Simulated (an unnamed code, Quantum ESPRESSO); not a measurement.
# 1T-NiS2, layer by layer, part 2 of 8

Wanted: polarisability and band edges of 1T-NiS2, layer by layer.

Quantum ESPRESSO 7.5; plane-wave DFT, PBE, GBRV ultrasoft pseudopotentials; geometry by the unnamed code with PAW datasets.

So far: The structure; Relaxation with the unnamed code, 1 layer.

## Step 3: Ground state, 1 layer: no field

The zero-field run is the reference. tefield and dipfield are on already, so that all runs share k-points and boundary.

Level of this step: plane-wave DFT, PBE, GBRV ultrasoft pseudopotentials (Quantum ESPRESSO 7.5).

n1.f0.in

```
&control
  prefix = 'n1.f0'
  outdir = './out'
  pseudo_dir = './pseudo'
  calculation = 'scf'
  tprnfor = .true.
  tefield = .true.
  dipfield = .true.
/
&system
  ibrav = 0
  nat = 3
  ntyp = 2
  ecutwfc = 40
  ecutrho = 200
  occupations = 'smearing'
  smearing = 'fd'
  degauss = 0.004
  edir = 3
  emaxpos = 0.97
  eopreg = 0.04
  eamp = 0.0
  nbnd = 19
/
&electrons
  conv_thr = 1e-09
  mixing_beta = 0.4
  electron_maxstep = 120
  mixing_mode = 'plain'
/
ATOMIC_SPECIES
  S   32.0600  s_pbe_v1.4.uspp.F.UPF
  Ni  58.6934  ni_pbe_v1.4.uspp.F.UPF
CELL_PARAMETERS angstrom
  3.34631895137629 0.00000000000000 -0.00000000000000
  -1.67315947568815 2.89799722105717 0.00000000000000
  -0.00000000000000 0.00000000000000 19.03741273840000
ATOMIC_POSITIONS crystal
  S   0.666666666667 0.333333333333 0.438514413074
  Ni  -0.000000000000 0.000000000000 0.499999998855
  S   0.333333333333 0.666666666667 0.561485588071
K_POINTS automatic
  12 12 1 0 0 0
```

Launch:

```bash
> OMP_NUM_THREADS=1 mpirun -n 4 pw.x -nk 4 -in n1.f0.in > n1.f0.out
```

What it wrote:

```text
Program PWSCF v.7.5 starts
[citation notice left out]

     Parallel version (MPI & OpenMP), running on       4 processor cores
     Number of MPI processes:                 4
     Threads/MPI process:                     1

     MPI processes distributed on     1 nodes
[...]
Current dimensions of program PWSCF are:
     Max number of different atomic species (ntypx) = 10
     Max number of k-points (npk) =  40000
     Max angular momentum in pseudopotentials (lmaxx) =  4
     Presently no symmetry can be used with electric field

     K-points division:     npool     =       4
     Subspace diagonalization in iterative solution of the eigenvalue problem:
     a serial algorithm will be used

     G-vector sticks info
     --------------------
     sticks:   dense  smooth     PW     G-vecs:    dense   smooth      PW
     Sum         559     439    151                59615    42607    8333

     Using Slab Decomposition

     bravais-lattice index     =            0
     lattice parameter (alat)  =       6.3236  a.u.
     unit-cell volume          =    1245.8617 (a.u.)^3
     number of atoms/cell      =            3
     number of atomic types    =            2
     number of electrons       =        30.00
     number of Kohn-Sham states=           19
     kinetic-energy cutoff     =      40.0000  Ry
     charge density cutoff     =     200.0000  Ry
     scf convergence threshold =      1.0E-09
     mixing beta               =       0.4000
     number of iterations used =            8  plain     mixing
     Exchange-correlation=  SLA  PW   PBX  PBC
                           (   1   4   3   4   0   0   0)

     celldm(1)=   6.323626  celldm(2)=   0.000000  celldm(3)=   0.000000
     celldm(4)=   0.000000  celldm(5)=   0.000000  celldm(6)=   0.000000

     crystal axes: (cart. coord. in units of alat)
               a(1) = (   1.000000   0.000000  -0.000000 )
               a(2) = (  -0.500000   0.866025   0.000000 )
               a(3) = (  -0.000000   0.000000   5.689061 )

     reciprocal axes: (cart. coord. in units 2 pi/alat)
               b(1) = (  1.000000  0.577350  0.000000 )
               b(2) = ( -0.000000  1.154701 -0.000000 )
               b(3) = (  0.000000  0.000000  0.175776 )

     PseudoPot. # 1 for S  read from file:
     ./pseudo/s_pbe_v1.4.uspp.F.UPF
     Pseudo is Ultrasoft + core correction, Zval =  6.0
     Generated by new atomic code, or converted to UPF format
     Using radial grid of  907 points,  6 beta functions with:
                l(1) =   0
                l(2) =   0
                l(3) =   1
                l(4) =   1
                l(5) =   2
                l(6) =   2
     Q(r) pseudized with  8 coefficients,  rinner =    1.300   1.300   1.300
                                                       1.300   1.300

     PseudoPot. # 2 for Ni read from file:
     ./pseudo/ni_pbe_v1.4.uspp.F.UPF
     Pseudo is Ultrasoft + core correction, Zval = 18.0
     Generated by new atomic code, or converted to UPF format
     Using radial grid of  865 points,  6 beta functions with:
                l(1) =   0
                l(2) =   0
                l(3) =   1
                l(4) =   1
                l(5) =   2
                l(6) =   2
     Q(r) pseudized with 10 coefficients,  rinner =    0.980   0.980   0.980
                                                       0.980   0.980

     atomic species   valence    mass     pseudopotential
     S                 6.00    32.06000     S ( 1.00)
     Ni               18.00    58.69340     Ni( 1.00)

     No symmetry found

   Cartesian axes

     site n.     atom                  positions (alat units)
         1        S      tau(   1) = (   0.5000000   0.2886751   2.4947353  )
         2        Ni     tau(   2) = (  -0.0000000   0.0000000   2.8445305  )
         3        S      tau(   3) = (  -0.0000000   0.5773503   3.1943258  )

     number of k points=    74  Fermi-Dirac smearing, width (Ry)=  0.0040
                       cart. coord. in units 2pi/alat
        k(    1) = (   0.0000000   0.0000000   0.0000000), wk =   0.0138889
        k(    2) = (   0.0000000   0.0962250   0.0000000), wk =   0.0277778
        k(    3) = (   0.0000000   0.1924501   0.0000000), wk =   0.0277778
        k(    4) = (   0.0000000   0.2886751   0.0000000), wk =   0.0277778
        k(    5) = (   0.0000000   0.3849002   0.0000000), wk =   0.0277778
        k(    6) = (   0.0000000   0.4811252   0.0000000), wk =   0.0277778
        k(    7) = (   0.0000000  -0.5773503   0.0000000), wk =   0.0138889
        k(    8) = (   0.0833333   0.0481125   0.0000000), wk =   0.0277778
        k(    9) = (   0.0833333   0.1443376   0.0000000), wk =   0.0277778
        k(   10) = (   0.0833333   0.2405626   0.0000000), wk =   0.0277778
[...]
k(   74) = (  -0.5000000  -0.8660254   0.0000000), wk =   0.0138889

     Dense  grid:    59615 G-vectors     FFT dimensions: (  30,  30, 162)

     Smooth grid:    42607 G-vectors     FFT dimensions: (  25,  25, 150)

     Check: negative core charge=   -0.000004

     Initial potential from superposition of free atoms

     starting charge      27.9999, renormalised to      30.0000

     negative rho (up, down):  1.089E-03 0.000E+00

     Adding external electric field

     Computed dipole along edir(3) :
        Dipole                0.0000 Ry au,          0.0000 Debye
        Dipole field          0.0000 Ry au,

        Potential amp.       -0.0000 Ry
        Total length         34.5365 bohr

     Starting wfcs are   21 randomized atomic wfcs

     Self-consistent Calculation

     iteration #  1     ecut=    40.00 Ry     beta= 0.40
     Davidson diagonalization with overlap
     ethr =  1.00E-02,  avg # of iterations =  8.9

     Adding external electric field

     Computed dipole along edir(3) :
        Dipole                0.0933 Ry au,          0.2373 Debye
        Dipole field          0.0009 Ry au,

        Potential amp.       -0.0650 Ry
        Total length         34.5365 bohr

     total energy              =    -367.25371206 Ry
     estimated scf accuracy    <      48.73782828 Ry

     iteration #  2     ecut=    40.00 Ry     beta= 0.40
[...]
Dipole                0.0373 Ry au,          0.0947 Debye
[...]
total energy              =    -392.67442704 Ry
     estimated scf accuracy    <      58.84313688 Ry

     iteration # 12     ecut=    40.00 Ry     beta= 0.40
[...]
negative rho (up, down):  1.150E-02 0.000E+00

[...]
Dipole                0.0174 Ry au,          0.0441 Debye
[...]
total energy              =    -393.40567602 Ry
     estimated scf accuracy    <      13.45060034 Ry

     iteration # 13     ecut=    40.00 Ry     beta= 0.40
[...]
negative rho (up, down):  5.475E-05 0.000E+00

[...]
Dipole                0.0236 Ry au,          0.0600 Debye
[...]
total energy              =    -390.03960924 Ry
     estimated scf accuracy    <      13.30941221 Ry

     iteration # 14     ecut=    40.00 Ry     beta= 0.40
[...]
negative rho (up, down):  2.576E-06 0.000E+00

[...]
Dipole               -0.0135 Ry au,         -0.0342 Debye
[...]
total energy              =    -391.64052904 Ry
     estimated scf accuracy    <       0.32944660 Ry

[...]
iteration # 24     ecut=    40.00 Ry     beta= 0.40
[...]
negative rho (up, down):  1.354E-03 0.000E+00

[...]
Dipole                0.0002 Ry au,          0.0004 Debye
[...]
total energy              =    -391.52323336 Ry
     estimated scf accuracy    <       0.00011516 Ry

     iteration # 25     ecut=    40.00 Ry     beta= 0.40
[...]
negative rho (up, down):  1.410E-03 0.000E+00

[...]
Dipole                0.0016 Ry au,          0.0040 Debye
[...]
total energy              =    -391.52325437 Ry
     estimated scf accuracy    <       0.00000844 Ry

     iteration # 26     ecut=    40.00 Ry     beta= 0.40
[...]
negative rho (up, down):  1.330E-03 0.000E+00

[...]
Dipole                0.0003 Ry au,          0.0007 Debye
[...]
total energy              =    -391.52325632 Ry
     estimated scf accuracy    <       0.00000597 Ry

     iteration # 27     ecut=    40.00 Ry     beta= 0.40
[...]
negative rho (up, down):  1.323E-03 0.000E+00

[...]
Dipole                0.0000 Ry au,          0.0001 Debye
[...]
total energy              =    -391.52325662 Ry
     estimated scf accuracy    <       0.00000053 Ry

     iteration # 28     ecut=    40.00 Ry     beta= 0.40
[...]
negative rho (up, down):  1.314E-03 0.000E+00

[...]
Dipole               -0.0000 Ry au,         -0.0000 Debye
[...]
total energy              =    -391.52325677 Ry
     estimated scf accuracy    <       0.00000004 Ry

     iteration # 29     ecut=    40.00 Ry     beta= 0.40
[...]
negative rho (up, down):  1.311E-03 0.000E+00

[...]
Dipole                0.0000 Ry au,          0.0001 Debye
[...]
total energy              =    -391.52325679 Ry
     estimated scf accuracy    <          9.8E-09 Ry

     iteration # 30     ecut=    40.00 Ry     beta= 0.40
[...]
negative rho (up, down):  1.308E-03 0.000E+00

[...]
Dipole                0.0000 Ry au,          0.0000 Debye
[...]
total energy              =    -391.52325679 Ry
     estimated scf accuracy    <          1.9E-09 Ry

     iteration # 31     ecut=    40.00 Ry     beta= 0.40
[...]
negative rho (up, down):  1.310E-03 0.000E+00

[...]
Dipole                0.0000 Ry au,          0.0000 Debye
[...]
End of self-consistent calculation

          k = 0.0000 0.0000 0.0000 (  5353 PWs)   bands (ev):

  -105.9929 -66.3916 -66.3916 -66.3240 -16.6361 -14.2907  -6.9489  -6.2918
    -6.2918  -4.3843  -4.3843  -3.2623  -2.6750  -1.9458  -1.9458  -0.0763
    -0.0763   3.0540   3.3247

          k = 0.0000 0.0962 0.0000 (  5329 PWs)   bands (ev):

  -105.9929 -66.3919 -66.3916 -66.3239 -16.5463 -14.2576  -6.8709  -6.3878
    -6.2585  -4.4726  -4.4339  -3.3656  -2.5470  -2.2251  -2.0292  -0.4305
    -0.1292   3.1866   3.4502

          k = 0.0000 0.1925 0.0000 (  5361 PWs)   bands (ev):

  -105.9928 -66.3929 -66.3919 -66.3238 -16.2843 -14.1695  -6.6604  -6.6144
    -6.1673  -4.8498  -4.5524  -3.6663  -2.7035  -2.2932  -2.2571  -1.1263
    -0.2182   3.5568   3.7748

          k = 0.0000 0.2887 0.0000 (  5331 PWs)   bands (ev):

  -105.9928 -66.3941 -66.3922 -66.3236 -15.8743 -14.0616  -6.9305  -6.3787
    -6.0433  -5.5397  -4.6610  -3.9012  -3.0856  -2.7158  -2.4266  -1.3135
    -0.2616   3.9952   4.2609

          k = 0.0000 0.3849 0.0000 (  5335 PWs)   bands (ev):

  -105.9927 -66.3955 -66.3926 -66.3235 -15.3647 -13.9950  -7.3904  -6.4845
    -5.9342  -5.6710  -4.6660  -4.0081  -3.5870  -3.2143  -2.9006  -0.9803
    -0.2643   3.7268   4.7836

          k = 0.0000 0.4811 0.0000 (  5331 PWs)   bands (ev):

  -105.9927 -66.3964 -66.3929 -66.3234 -14.8446 -14.0443  -7.9505  -6.6095
    -5.8789  -5.4639  -4.5048  -4.0520  -3.9048  -3.7051  -3.3267  -0.7068
    -0.2552   3.4566   5.0608

[...]
the Fermi energy is    -1.6739 ev

!    total energy              =    -391.52325679 Ry
     estimated scf accuracy    <          3.3E-10 Ry
     smearing contrib. (-TS)   =      -0.00001969 Ry
     internal energy E=F+TS    =    -391.52323710 Ry

     The total energy is F=E-TS. E is the sum of the following terms:
     one-electron contribution =   -1654.66055237 Ry
     hartree contribution      =     827.88528794 Ry
     xc contribution           =     -52.32419159 Ry
     ewald contribution        =     487.57621891 Ry
     electric field correction =       0.00000000 Ry

     convergence has been achieved in  31 iterations

     negative rho (up, down):  1.310E-03 0.000E+00

     Forces acting on atoms (cartesian axes, Ry/au):

     atom    1 type  1   force =     0.00000009    0.00000001   -0.00091222
     atom    2 type  2   force =    -0.00000031    0.00000012    0.00000502
     atom    3 type  1   force =     0.00000022   -0.00000013    0.00090720

     Total force =     0.001287     Total SCF correction =     0.000051

[...]
=------------------------------------------------------------------------------=
   JOB DONE.
=------------------------------------------------------------------------------=
```

This step gave:

```
free energy                          : -5326.9453 eV
energy at zero smearing              : -5326.9451 eV
Fermi energy                         : -1.674 eV
dipole along the normal              : 0 e·Å
valence top, on the run's zero       : -1.946 eV
conduction bottom, on the run's zero : -1.326 eV
gap by band count                    : 0.6195 eV
```

The run needed 31 iterations to bring the estimated error under 1e-09 Ry; the largest force on any atom, held or free, is 0.02 eV/Å.

## Step 4: Potential by pp.x, 1 layer

plot_num = 11 writes the bare and Hartree potential. It leaves out exchange and correlation, which fade slowly, so it flattens close to the surface.

n1.f0.pot.in

```
&inputpp
  prefix = 'n1.f0'
  outdir = './out'
  filplot = 'n1.f0.pot.dat'
  plot_num = 11
/
```

Launch:

```bash
> OMP_NUM_THREADS=1 mpirun -n 4 pp.x -in n1.f0.pot.in > n1.f0.pot.out
```

What it wrote:

```text
[banner, memory and clock lines left out]
Program POST-PROC v.7.5 starts

          URL

     ./out/n1.f0.save/

     IMPORTANT: XC functional enforced from input :
     Exchange-correlation= PBE
                           (   1   4   3   4   0   0   0)
     Any further DFT definition will be discarded
     Please, verify this is what you really want

     Check: negative core charge=   -0.000004

     negative rho (up, down):  1.310E-03 0.000E+00

     Adding external electric field

     Computed dipole along edir(3) :
        Dipole                0.0000 Ry au,          0.0000 Debye
        Dipole field          0.0000 Ry au,

        Potential amp.       -0.0000 Ry
        Total length         34.5365 bohr

     Calling punch_plot, plot_num =  11

     Adding external electric field

     Computed dipole along edir(3) :
        Dipole                0.0000 Ry au,          0.0000 Debye
        Dipole field          0.0000 Ry au,

        Potential amp.       -0.0000 Ry
        Total length         34.5365 bohr

     Writing data to file  n1.f0.pot.dat
     Message from routine chdens:
     namelist plot not found or invalid, exiting
```

This step gave:

| Property | Result |
| --- | --- |
| slope of the potential above | 5.93e-5 eV/Å |
| upper vacuum line continued to the top atoms, over the valence top | 5.818 eV |
| slope of the potential below | -5.22e-5 eV/Å |
| lower vacuum line continued to the bottom atoms, over the valence top | 5.818 eV |
| vacuum level at the upper face over the valence top of the mesh | 5.819 eV |
| vacuum level at the lower face over the valence top of the mesh | 5.819 eV |

Electrostatic potential energy of an electron, with the sawtooth; zero at the highest filled level of the SCF mesh. Potential energy, planar mean against z:

| z (Å) | potential energy, planar mean (eV) |
| --- | --- |
| 0 | 5.82 |
| 1 | 5.82 |
| 2 | 5.82 |
| 3 | 5.82 |
| 4 | 5.82 |
| 5 | 5.82 |
| 6 | 5.78 |
| 7 | 5.09 |
| 8 | -7.12 |
| 9 | -8.01 |
| 10 | -8.20 |
| 11 | -7.90 |
| 12 | 5.01 |
| 13 | 5.78 |
| 14 | 5.82 |
| 15 | 5.82 |
| 16 | 5.82 |
| 17 | 5.82 |
| 18 | 5.82 |

## Step 5: Self-consistent run, 1 layer: field 0.1 V/Å

eamp is the field in Hartree atomic units (1 a.u. = 51.42 V/Å). With dipfield on, it is the field in the vacuum beside an isolated sheet. The run starts from the density of the one before.

n1.f1.in, as its differences from the input of step 3:

```diff
@@ -1,3 +1,3 @@
 &control
-  prefix = 'n1.f0'
+  prefix = 'n1.f1'
   outdir = './out'
@@ -21,3 +21,3 @@
   eopreg = 0.04
-  eamp = 0.0
+  eamp = 0.00194469
   nbnd = 19
@@ -29,2 +29,3 @@
   mixing_mode = 'plain'
+  startingpot = 'file'
 /
```

Launch:

```bash
> cp -r out/n1.f0.save out/n1.f1.save
> OMP_NUM_THREADS=1 mpirun -n 4 pw.x -nk 4 -in n1.f1.in > n1.f1.out
```

What it wrote:

```text
[banner, memory and clock lines left out]
Program PWSCF v.7.5 starts
[...]
number of electrons       =        30.00
     number of Kohn-Sham states=           19
     kinetic-energy cutoff     =      40.0000  Ry
     charge density cutoff     =     200.0000  Ry
[...]
number of k points=    74  Fermi-Dirac smearing, width (Ry)=  0.0040
[...]
Dense  grid:    59615 G-vectors     FFT dimensions: (  30,  30, 162)
[...]
The initial density is read from file :
[...]
negative rho (up, down):  1.310E-03 0.000E+00
[...]
Starting wfcs are   21 randomized atomic wfcs
[...]
negative rho (up, down):  1.308E-03 0.000E+00
[...]
estimated scf accuracy    <       0.01130589 Ry
[...]
negative rho (up, down):  1.300E-03 0.000E+00
[...]
estimated scf accuracy    <       0.21060742 Ry
[...]
negative rho (up, down):  1.305E-03 0.000E+00
[...]
estimated scf accuracy    <       0.00070410 Ry
[...]
negative rho (up, down):  1.307E-03 0.000E+00
[...]
estimated scf accuracy    <       0.00002084 Ry
[...]
negative rho (up, down):  1.309E-03 0.000E+00
[...]
estimated scf accuracy    <       0.00000134 Ry
[...]
negative rho (up, down):  1.309E-03 0.000E+00
[...]
estimated scf accuracy    <       0.00000024 Ry
[...]
negative rho (up, down):  1.310E-03 0.000E+00
[...]
estimated scf accuracy    <       0.00000003 Ry
[...]
negative rho (up, down):  1.310E-03 0.000E+00
[...]
estimated scf accuracy    <       0.00000002 Ry
[...]
negative rho (up, down):  1.310E-03 0.000E+00
[...]
Computed dipole along edir(3) :
        Dipole                0.0452 Ry au,          0.1149 Debye
        Dipole field          0.0005 Ry au,
        E field amplitude [Ha a.u.]:  1.9447E-03
        Potential amp.        0.1028 Ry
        Total length         34.5365 bohr
[...]
the Fermi energy is    -1.6598 ev
!    total energy              =    -391.52334481 Ry
     estimated scf accuracy    <          4.8E-10 Ry
     smearing contrib. (-TS)   =      -0.00001969 Ry
     internal energy E=F+TS    =    -391.52332513 Ry
[...]
one-electron contribution =   -1654.65959322 Ry
     hartree contribution      =     827.88436696 Ry
     xc contribution           =     -52.32416260 Ry
     ewald contribution        =     487.57621891 Ry
     electric field correction =      -0.00015517 Ry
     convergence has been achieved in   9 iterations
     negative rho (up, down):  1.310E-03 0.000E+00
[...]
Total force =     0.001299     Total SCF correction =     0.000139
[...]
```

Read from the output:

- free energy: -5326.9465 eV
- energy at zero smearing: -5326.9463 eV
- Fermi energy: -1.660 eV
- dipole along the normal: 0.02392 e·Å
- valence top, on the run's zero: -1.932 eV
- conduction bottom, on the run's zero: -1.312 eV

## Step 6: Electrostatic potential, 1 layer

n1.f1.pot.in

```
&inputpp
  prefix = 'n1.f1'
  outdir = './out'
  filplot = 'n1.f1.pot.dat'
  plot_num = 11
/
```

Launch:

```bash
> OMP_NUM_THREADS=1 mpirun -n 4 pp.x -in n1.f1.pot.in > n1.f1.pot.out
```

This step gave:

| Item | Value |
| --- | --- |
| slope of the potential above | 0.1001 eV/Å |
| upper vacuum line continued to the top atoms, over the valence top | 5.713 eV |
| slope of the potential below | 0.09994 eV/Å |
| lower vacuum line continued to the bottom atoms, over the valence top | 5.925 eV |

The slope in the vacuum is 0.100 eV/Å for an applied 0.10 V/Å, as it should be.

(Part 2 of 8 ends here.)

[Logs are printed without paths, hosts, clocks, repeated set-up lines and the standing remarks that a program may print on its own settings, such as how far it seeks lower states.]

[Hosts, paths, dates, database ids (printed as entryN), source tags and the programs' standing remarks are cut or masked in the printed files.]

[Maps of the electrostatic potential energy from the unnamed code leave out the sawtooth potential of an applied field or a dipole correction, so their vacuum need not be flat; planar profiles and work functions include it.]
